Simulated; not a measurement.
# Stack of Ta2C(OH)2 MXene under blue phosphorene, shifted by two thirds of the diagonal in a perpendicular field, part 2 of 3

Aim: how the stack of Ta2C(OH)2 MXene under blue phosphorene, shifted by two thirds of the diagonal screens a field along its normal, and what the field does to its bands. A positive field points along +c.

Plane-wave DFT, PBE-D3(BJ), built-in PAW (the session's first sound run).

So far. Step 2 (Relaxation): The lattice constant a goes from 3.253 to 3.203 Å.

### Step 3. Atoms held, field 0

A sawtooth potential applies the field, turning back in the middle of the vacuum. With the dipole correction the typed value is the field outside the slab. The induced dipole is small, so the SCF threshold is tight.

The cell differs from the one that the last finished run ended in (c 52.600 → 28.051 Å).

Input file input.yaml:

```yaml
crystal:
  lattice:
    - [3.2028856952, 0.0, 0.0]
    - [-1.6014428476, 2.7737803774, 0.0]
    - [0.0, 0.0, 28.0506605]
  atoms:
    - { symbol: H, position: [0.3333333333, 0.6666666667, 0.3208480599] }
    - { symbol: O, position: [0.3333333333, 0.6666666667, 0.3557164043] }
    - { symbol: Ta, position: [0.6666666667, 0.3333333333, 0.4044233089] }
    - { symbol: C, position: [0.0, 0.0, 0.4436692078] }
    - { symbol: Ta, position: [0.3333333333, 0.6666666667, 0.4834622817] }
    - { symbol: O, position: [0.6666666667, 0.3333333333, 0.5297787556] }
    - { symbol: H, position: [0.6666666667, 0.3333333333, 0.5650358365] }
    - { symbol: P, position: [0.3333333333, 0.6666666667, 0.6349510631] }
    - { symbol: P, position: [0.0, 0.0, 0.6791519401] }
kpoints:
  mp_grid: { grid: [18, 18, 1] }
  band_path:
    path: [[0, 0, 0], [0.5, 0, 0], [0.33333333, 0.33333333, 0], [0, 0, 0]]
    npoints: 16
hamiltonian:
  xc: pbe
  dispersion: d3bj
scf:
  occupations: { method: fermi_dirac, width: 0.02585 }
  convergence: { dr2_threshold: 1.0e-10 }
efield:
  axis: 3
  dipole_correction: true
  ramp_position: 0.97
  ramp_width: 0.06
  amplitude: 0
output:
  dos: { projected: true, e_range: [-6, 5] }
  bader: true
  write_potential: true
  write_density: true
  volumetric_format: npy
  elf: true
```

Started as:

```sh
$ dft run input.yaml --threads 4 --pin off --max-ram 6144MiB --backend cpu --events-out ev --progress --plain --runs-dir out
```

Numbers of over 12 decimals in the logs are rounded to 6 here.

The log of the run:

```text
[...]
Crystal: 9 atoms, lattice volume = 249.205 Å³
Basis set: ecut = 420 eV, 4941 PW (Γ)
Bands: 36, of which v1, the nominal top of the filled ones, is band 27 counted from 1 (26 counted from 0)
Symmetry: 6 space group operations
[...]
k-points: 37 of 324 (time reversal used)
[...]
SCF iter   1: F=—  HF=-22797.704489 eV  |F-HF|=—  |Δ(HF+E_count)|=         —  Δρ=4.69e-3  dr2=8.89e-1  ethr=1.77e-3  p=-0.126 e·Å  D=-9.18e-2 V/Å  ΔV_dip=2.57 eV  dr2_dipole=4.08e-1  V_vac-E_F(+/−)=4.41/1.83 eV  ⟨swp⟩=9.1  Hψ=7360  notcnv=0  defer=8
efield: sawtooth ramp at fractional position 0.9700 (set: `efield.ramp_position`, or a place that a band, a saddle search or an elastic batch's reference lends), width 0.0600; the density the first Hamiltonian is built on has a dipole p = -0.126 e·Å; the dipole correction subtracts the counter field D = -9.18e-2 V/Å, which shifts the + side's vacuum level by +2.57 eV against the − side's; the planar-averaged density in the ramp window peaks in size at 2.6e-5 e/Å³
[...]
SCF iter   2: F=—  HF=-22797.664584 eV  |F-HF|=—  |Δ(HF+E_count)|=   3.99e-2  Δρ=2.37e-3  dr2=4.62e-2  ethr=1.65e-3  p=-0.102 e·Å  D=-7.42e-2 V/Å  ΔV_dip=2.08 eV  dr2_dipole=2.27e-2  V_vac-E_F(+/−)=4.26/2.18 eV  ⟨swp⟩=2.0  Hψ=1846  notcnv=0  defer=96
[...]
SCF iter  14: F=-22797.660669 eV  HF=-22797.660669 eV  |F-HF|=5.09e-11  |Δ(HF+E_count)|=  4.73e-11  Δρ=8.45e-8  dr2=2.95e-11  ethr=1.00e-12  p=-0.084 e·Å  D=-6.10e-2 V/Å  ΔV_dip=1.71 eV  dr2_dipole=7.26e-14  V_vac-E_F(+/−)=4.22/2.51 eV  ⟨swp⟩=12.7  Hψ=4464  notcnv=0
SCF 1 converged in 14 iterations: F = -22797.660669 eV  dr2 = 2.95e-11
[...]
NSCF: frozen V_eff on 49 k-points
efield: sawtooth ramp at fractional position 0.9700 (kept from the solve that this one continues, or follows in the run), width 0.0600; the density the first Hamiltonian is built on has a dipole p = -0.084 e·Å; the dipole correction subtracts the counter field D = -6.10e-2 V/Å, which shifts the + side's vacuum level by +1.71 eV against the − side's; the planar-averaged density in the ramp window peaks in size at 2.1e-6 e/Å³
[...]
SCF converged after 14 iterations
Free energy (F): -22797.660669 eV
[...]
Internal energy: -22797.653640 eV  (E = F + TS)
E sigma→0 (E₀):  -22797.657154 eV
Entropy (-TS):   -0.007030 eV (-0.781 meV/atom)
Fermi energy:    3.334281 eV
Dipole field:    D = -0.061002 V/Å  (p = -0.084011 e·Å, saw-weighted, corrected)
Work function:   Φ+ = 4.2229 eV   Φ− = 2.5118 eV
Levels:          The Fermi level and band energies are counted from a zero that moves with the ramp; work functions are not
[...]
--- Band table (eV; the first three rows and the last of 37) ---
  k-point 0: bands = [... 23 lower, 1.5133, 1.5133, 1.7996, 1.7996, 2.6913, 3.1091, 4.3479, 5.1762, ... 5 higher]
  k-point 1: bands = [... 23 lower, 1.0531, 1.3833, 1.7163, 1.8903, 2.7241, 3.1730, 4.5084, 5.0641, ... 5 higher]
  k-point 2: bands = [... 23 lower, 0.6471, 1.0581, 1.4742, 2.1404, 2.8227, 3.3484, 4.8054, 4.9426, ... 5 higher]
  k-point 36: bands = [... 23 lower, -0.6130, -0.4319, 2.7159, 2.8332, 2.8562, 3.2766, 5.4181, 5.6604, ... 5 higher]
--- Bader charges: 9 sites ---
  site symbol  charge [e]  shift [e]
     0      H      0.4899     0.0017
     1      O     -1.3055     0.0028
     2     Ta      1.8258     0.0018
     3      C     -2.0161     0.0013
     4     Ta      1.8744     0.0017
     5      O     -1.2984     0.0028
     6      H      0.5576     0.0018
     7      P     -0.1420     0.0004
     8      P      0.0143     0.0004
  estimated error of the sums over rays = 7.9e-4 e
```

Elapsed: 46 s, on 4 threads of Arm Neoverse V2, shared host; peak memory 0.75 GiB; 3 min of CPU time.

Reading the cycles: dr2 is the Hartree energy of the density residual (eV), the measure of convergence; HF is the Harris–Foulkes estimate of the energy, which meets the free energy F at convergence.

Numbers from this step:

| Property | Result |
| --- | --- |
| energy at zero smearing | -22797.6572 eV |
| work function, upper face | 4.223 eV |
| work function, lower face | 2.512 eV |
| dipole along the normal | -0.08401 e·Å |
| step between the vacuum levels | 1.711 eV |

Running mean over a fixed 2.8 Å (it still follows the layers) of the planar mean; the ramp of the sawtooth is left out. The electron's electrostatic potential energy less the Fermi level by z:

z (Å), electron's electrostatic potential energy less the Fermi level (eV) and a bar from the least value:
```
        4        2.5 ###########################
        5        2.5 ###########################
        6        2.4 ###########################
        7        2.1 ##########################
        8        0.9 #########################
        9       -1.8 ####################
       10       -7.0 ############
       11      -11.7 ####
       12      -14.1 
       13      -13.8 
       14      -11.4 ####
       15       -6.2 #############
       16       -2.2 ####################
       17       -5.1 ###############
       18       -9.7 #######
       19       -8.8 #########
       20       -2.8 ##################
       21        3.0 ############################
       22        4.2 ##############################
       23        4.2 ##############################
       24        4.2 ##############################
```

The density of states has structure finer than the step of the table below, so its rows give means over 0.25 eV, whole bins alone (the curve runs from -6 to 1.91 eV). Peaks (eV: height): -5.890: 7.30, -5.750: 7.36, -5.700: 9.07, -5.610: 8.83, -4.870: 11.3, -2.310: 6.83, 1.690: 12.2.

Table of density of states by energy, zero at the Fermi level; means over each step:

| energy (eV) | density of states (states/eV a cell) |
| --- | --- |
| -5.75 | 6.52 |
| -5.50 | 4.34 |
| -5.25 | 4.31 |
| -5.00 | 5.37 |
| -4.75 | 5.15 |
| -4.50 | 2.30 |
| -4.25 | 1.67 |
| -4.00 | 0.752 |
| -3.75 | 0.991 |
| -3.50 | 2.11 |
| -3.25 | 2.01 |
| -3.00 | 2.01 |
| -2.75 | 2.46 |
| -2.50 | 3.25 |
| -2.25 | 2.98 |
| -2.00 | 1.61 |
| -1.75 | 0.703 |
| -1.50 | 0.479 |
| -1.25 | 1.43 |
| -1.00 | 1.21 |
| -0.75 | 0.947 |
| -0.50 | 1.60 |
| -0.25 | 1.79 |
| 0.00 | 2.37 |
| 0.25 | 2.60 |
| 0.50 | 3.02 |
| 0.75 | 3.00 |
| 1.00 | 2.72 |
| 1.25 | 2.93 |
| 1.50 | 5.75 |
| 1.75 | 7.82 |

Projected DOS per atom over height of the atomic layer and energy from the Fermi level. Layers: H O Ta C Ta O H P P from below.

Ten even steps from '0' (0.00 states/eV) to '9' (2.52 states/eV), each cell a mean:
```
009090011
004040011
002010011
002010022
002010011
002010011
002020000
001010000
002020000
000000000
001010000
001010023
001010034
001010022
000010023
000000011
000000011
000100022
012721022
012621011
012422021
032623021
```
Columns: height of the atomic layer (Å) from 9 to 19.1 (not evenly spaced); rows upwards: energy from the Fermi level (eV) from -5.96 to 1.87.

The electronic bands at the labelled points (eV, zero at the Fermi level):

| point | band 24 | band 25 | band 26 | band 27 | band 28 | band 29 | band 30 | band 31 |
| --- | --- | --- | --- | --- | --- | --- | --- | --- |
| Γ | -1.82 | -1.82 | -1.53 | -1.53 | -0.64 | -0.23 | 1.01 | 1.84 |
| halfway | -3.28 | -2.87 | -2.33 | -0.11 | -0.04 | 0.30 | 0.81 | 1.56 |
| M | -4.14 | -3.90 | -3.61 | 0.03 | 1.11 | 1.63 | 1.79 | 2.33 |
| halfway | -4.64 | -3.50 | -2.55 | 0.48 | 0.67 | 1.11 | 2.00 | 2.32 |
| K | -3.95 | -3.77 | -0.62 | -0.50 | -0.48 | -0.06 | 2.08 | 2.33 |
| halfway | -4.69 | -2.33 | -2.01 | -1.37 | 0.84 | 1.27 | 1.48 | 1.77 |
| Γ | -1.82 | -1.82 | -1.53 | -1.53 | -0.64 | -0.23 | 1.01 | 1.84 |

ELF in the ca plane at fractional y = 0.667, with atoms of H and O and Ta and P within 0.2 Å of it. It is the smooth field of the valence electrons, not physical close to the nuclei.

Ten even steps from '0' (0.00) to '9' (0.96), each cell a mean:
```
00000000122221000000111232366421256410012335
00000000112221000000001332366421256420011234
00000000122321000123541122353222134210146667
00000000122211013567885112332566311100589767
00000000122211127997577212325635720002899302
00000000122211138997567212325625720002899302
00000000122211014777885112323667411001699756
00000000122321001124651112453232123200257777
```
Columns run along c (16.0 Å, from fractional 0.09 to 0.67 of the cell), rows up along a (3.2 Å). Atoms in or near the plane, at fractional coordinates: H at (0.32, 0.33), O at (0.36, 0.33), Ta at (0.48, 0.33), P at (0.63, 0.33).

Electrostatic potential energy in the ca plane at fractional y = 0.667, with atoms of H and O and Ta and P within 0.2 Å of it. With pseudopotentials it is smooth inside the atoms' cores, unlike the true potential.

Values in eV, 5 rows by 16 columns, each cell a mean:
```
  6   5   5  -5 -13  -1   0   3   4   5   3  -4  -1   6   7   7
  6   5   4  -2  -7  -2  -9   1   5   4  -3  -3   2   7   7   7
  5  -4 -21 -11   1 -13 -46 -10   5   0 -41 -14   5   7   7   7
  5 -12 -36 -17   2 -17 -53 -13   5  -1 -50 -19   5   7   7   7
  5   3   0  -2  -3  -5 -22  -3   5   3 -14  -5   3   7   7   7
```
Columns run along c (16.0 Å, from fractional 0.26 to 0.83 of the cell; values clipped at the 3rd and 97th percentile), rows up along a (3.2 Å). Atoms in or near the plane, at fractional coordinates: H at (0.32, 0.33), O at (0.36, 0.33), Ta at (0.48, 0.33), P at (0.63, 0.33).

Valence density in the ca plane at fractional y = 0.667, with atoms of H and O and Ta and P within 0.2 Å of it. It is the smooth field of the valence electrons, not physical close to the nuclei.

Ten steps, logarithmic in the rise over the least value, from '0' (0.0 e/Å³) to '9' (6.2 e/Å³), each cell a mean:
```
00122355555443334432111223444432100000000000
00112355555443334432111223344432100000000000
12333344444455433321112344444332100000000000
34676433334578753211123455544321000000000000
57899632334799974211124543453210000000000000
57899632334799974210124542453210000000000000
35677533334688863211123455543221000000000000
12344334444455543321112344444321100000000000
```
Columns run along c (16.0 Å, from fractional 0.31 to 0.89 of the cell), rows up along a (3.2 Å). Atoms in or near the plane, at fractional coordinates: H at (0.32, 0.33), O at (0.36, 0.33), Ta at (0.48, 0.33), P at (0.63, 0.33).

The work function of the upper face is 4.22 eV.

### Step 4. Single point, field 0.1 V/Å

Changes to input.yaml since step 3:

```diff
@@ -31,6 +31,4 @@
   ramp_width: 0.06
-  amplitude: 0
+  amplitude: 0.1
 output:
-  dos: { projected: true, e_range: [-6, 5] }
-  bader: true
   write_potential: true
@@ -38,2 +36 @@
   volumetric_format: npy
-  elf: true
```

The log of the run:

```text
[...]
Crystal: 9 atoms, lattice volume = 249.205 Å³
Basis set: ecut = 420 eV, 4941 PW (Γ)
Bands: 36, of which v1, the nominal top of the filled ones, is band 27 counted from 1 (26 counted from 0)
Symmetry: 6 space group operations
[...]
k-points: 37 of 324 (time reversal used)
[...]
k-point 0: bands = [... 23 lower, 1.4701, 1.4701, 1.7562, 1.7562, 2.6487, 3.0515, 4.2960, 5.1337, ... 5 higher]
  k-point 1: bands = [... 23 lower, 1.0100, 1.3401, 1.6731, 1.8470, 2.6812, 3.1153, 4.4575, 5.0129, ... 5 higher]
  k-point 2: bands = [... 23 lower, 0.6159, 1.0149, 1.4312, 2.0972, 2.7795, 3.2916, 4.7636, 4.8955, ... 5 higher]
  k-point 36: bands = [... 23 lower, -0.6540, -0.4667, 2.6747, 2.7911, 2.8138, 3.2365, 5.3765, 5.6187, ... 5 higher]
[key lines of the parts left out:]
SCF converged after 19 iterations
Free energy (F): -22797.655726 eV
Fermi energy:    3.290192 eV
Dipole field:    D = -0.010695 V/Å  (p = -0.014729 e·Å, saw-weighted, corrected)
```

It took 21 s on 4 threads; peak memory 0.74 GiB.

The dipole is -0.0147 e·Å, 0.0693 e·Å from its value without field.

### Step 5. Atoms held, field -0.1 V/Å

Changes to input.yaml since step 4:

```diff
@@ -31,3 +31,3 @@
   ramp_width: 0.06
-  amplitude: 0.1
+  amplitude: -0.1
 output:
```

The log of the run:

```text
[...]
Crystal: 9 atoms, lattice volume = 249.205 Å³
Basis set: ecut = 420 eV, 4941 PW (Γ)
Bands: 36, of which v1, the nominal top of the filled ones, is band 27 counted from 1 (26 counted from 0)
Symmetry: 6 space group operations
[...]
k-points: 37 of 324 (time reversal used)
[...]
k-point 0: bands = [... 23 lower, 1.5533, 1.5533, 1.8394, 1.8394, 2.7303, 3.1631, 4.3945, 5.2151, ... 5 higher]
  k-point 1: bands = [... 23 lower, 1.0931, 1.4233, 1.7559, 1.9300, 2.7633, 3.2269, 4.5537, 5.1063, ... 5 higher]
  k-point 2: bands = [... 23 lower, 0.6751, 1.0981, 1.5135, 2.1800, 2.8623, 3.4015, 4.8435, 4.9835, ... 5 higher]
  k-point 36: bands = [... 23 lower, -0.5752, -0.4001, 2.7537, 2.8715, 2.8950, 3.3134, 5.4560, 5.6984, ... 5 higher]
[key lines of the parts left out:]
SCF converged after 20 iterations
Free energy (F): -22797.672509 eV
Fermi energy:    3.374873 eV
Dipole field:    D = -0.110871 V/Å  (p = -0.152691 e·Å, saw-weighted, corrected)
```

It took 20 s on 4 threads; peak memory 0.74 GiB; 78 s of CPU time.

The dipole is -0.153 e·Å, -0.0687 e·Å from its value without field.

### Step 6. Single point, field 0.2 V/Å

Changes to input.yaml since step 5:

```diff
@@ -31,3 +31,3 @@
   ramp_width: 0.06
-  amplitude: -0.1
+  amplitude: 0.2
 output:
```

The log of the run:

```text
[...]
Crystal: 9 atoms, lattice volume = 249.205 Å³
Basis set: ecut = 420 eV, 4941 PW (Γ)
Bands: 36, of which v1, the nominal top of the filled ones, is band 27 counted from 1 (26 counted from 0)
Symmetry: 6 space group operations
[...]
k-points: 37 of 324 (time reversal used)
[...]
k-point 0: bands = [... 23 lower, 1.4233, 1.4233, 1.7088, 1.7088, 2.6020, 2.9894, 4.2367, 4.9606, ... 5 higher]
  k-point 1: bands = [... 23 lower, 0.9633, 1.2933, 1.6259, 1.7996, 2.6343, 3.0531, 4.3983, 4.9198, ... 5 higher]
  k-point 2: bands = [... 23 lower, 0.5811, 0.9681, 1.3843, 2.0500, 2.7322, 3.2304, 4.7175, 4.8319, ... 5 higher]
  k-point 36: bands = [... 23 lower, -0.6985, -0.5050, 2.6297, 2.7448, 2.7672, 3.1926, 5.3309, 5.5728, ... 5 higher]
[key lines of the parts left out:]
SCF converged after 19 iterations
Free energy (F): -22797.657750 eV
Fermi energy:    3.242239 eV
Dipole field:    D = 0.040184 V/Å  (p = 0.055341 e·Å, saw-weighted, corrected)
```

Elapsed: 21 s, on 4 threads; peak memory 0.74 GiB.

The dipole is 0.0553 e·Å, 0.139 e·Å from its value without field.

### Step 7. Atoms held, field -0.2 V/Å

Changes to input.yaml since step 6:

```diff
@@ -31,3 +31,3 @@
   ramp_width: 0.06
-  amplitude: 0.2
+  amplitude: -0.2
 output:
```

The log of the run:

```text
[...]
Crystal: 9 atoms, lattice volume = 249.205 Å³
Basis set: ecut = 420 eV, 4941 PW (Γ)
Bands: 36, of which v1, the nominal top of the filled ones, is band 27 counted from 1 (26 counted from 0)
Symmetry: 6 space group operations
[...]
k-points: 37 of 324 (time reversal used)
[...]
k-point 0: bands = [... 23 lower, 1.5902, 1.5902, 1.8757, 1.8757, 2.7656, 3.2137, 4.4366, 5.2504, ... 5 higher]
  k-point 1: bands = [... 23 lower, 1.1299, 1.4602, 1.7920, 1.9662, 2.7989, 3.2776, 4.5944, 5.1432, ... 5 higher]
  k-point 2: bands = [... 23 lower, 0.7000, 1.1350, 1.5492, 2.2161, 2.8983, 3.4513, 4.8780, 5.0199, ... 5 higher]
  k-point 36: bands = [... 23 lower, -0.5405, -0.3714, 2.7882, 2.9063, 2.9303, 3.3468, 5.4903, 5.7328, ... 5 higher]
[key lines of the parts left out:]
SCF converged after 20 iterations
Free energy (F): -22797.691189 eV
Fermi energy:    3.412045 eV
Dipole field:    D = -0.160346 V/Å  (p = -0.220828 e·Å, saw-weighted, corrected)
```

The job ended after 20 s (4 threads; peak memory 0.74 GiB; 79 s of CPU time).

The dipole is -0.221 e·Å, -0.137 e·Å from its value without field.

### Step 8. Single point, field 0.35 V/Å

Changes to input.yaml since step 7:

```diff
@@ -31,4 +31,6 @@
   ramp_width: 0.06
-  amplitude: -0.2
+  amplitude: 0.35
 output:
+  dos: { projected: true, e_range: [-6, 5] }
+  bader: true
   write_potential: true
@@ -36 +38,2 @@
   volumetric_format: npy
+  elf: true
```

The log of the run:

```text
[...]
Crystal: 9 atoms, lattice volume = 249.205 Å³
Basis set: ecut = 420 eV, 4941 PW (Γ)
Bands: 36, of which v1, the nominal top of the filled ones, is band 27 counted from 1 (26 counted from 0)
Symmetry: 6 space group operations
[...]
k-points: 37 of 324 (time reversal used)
[...]
--- Bader charges: 9 sites ---
  site symbol  charge [e]  shift [e]
     0      H      0.4721     0.0017
     1      O     -1.3080     0.0029
     2     Ta      1.8294     0.0018
     3      C     -2.0164     0.0013
     4     Ta      1.8744     0.0017
     5      O     -1.2985     0.0028
     6      H      0.5581     0.0018
     7      P     -0.1448     0.0005
     8      P      0.0337     0.0005
  estimated error of the sums over rays = 7.8e-4 e
[key lines of the parts left out:]
SCF converged after 28 iterations
Free energy (F): -22797.674005 eV
Fermi energy:    3.162612 eV
Dipole field:    D = 0.117682 V/Å  (p = 0.162071 e·Å, saw-weighted, corrected)
```

Wall time 54 s (4 threads); peak memory 0.74 GiB; 3.5 min of CPU time.

The dipole is 0.162 e·Å, 0.246 e·Å from its value without field.

(Part 2 of 3 ends here.)

[Logs are printed without paths, hosts, clocks, repeated set-up lines and the standing remarks that a program may print on its own settings, such as how far it seeks lower states.]

[Hosts, paths, dates, database ids (printed as entryN), source tags and the programs' standing remarks are cut or masked in the printed files.]

[Maps of the electrostatic potential energy from the program leave out the sawtooth potential of an applied field or a dipole correction, so their vacuum need not be flat; planar profiles and work functions include it.]

[The density of states shown here was stored with 400 of the rows of the run's finer table, so its peaks can read low, often by over a quarter, or be missed, and its means over a window can be off by a tenth or more.]
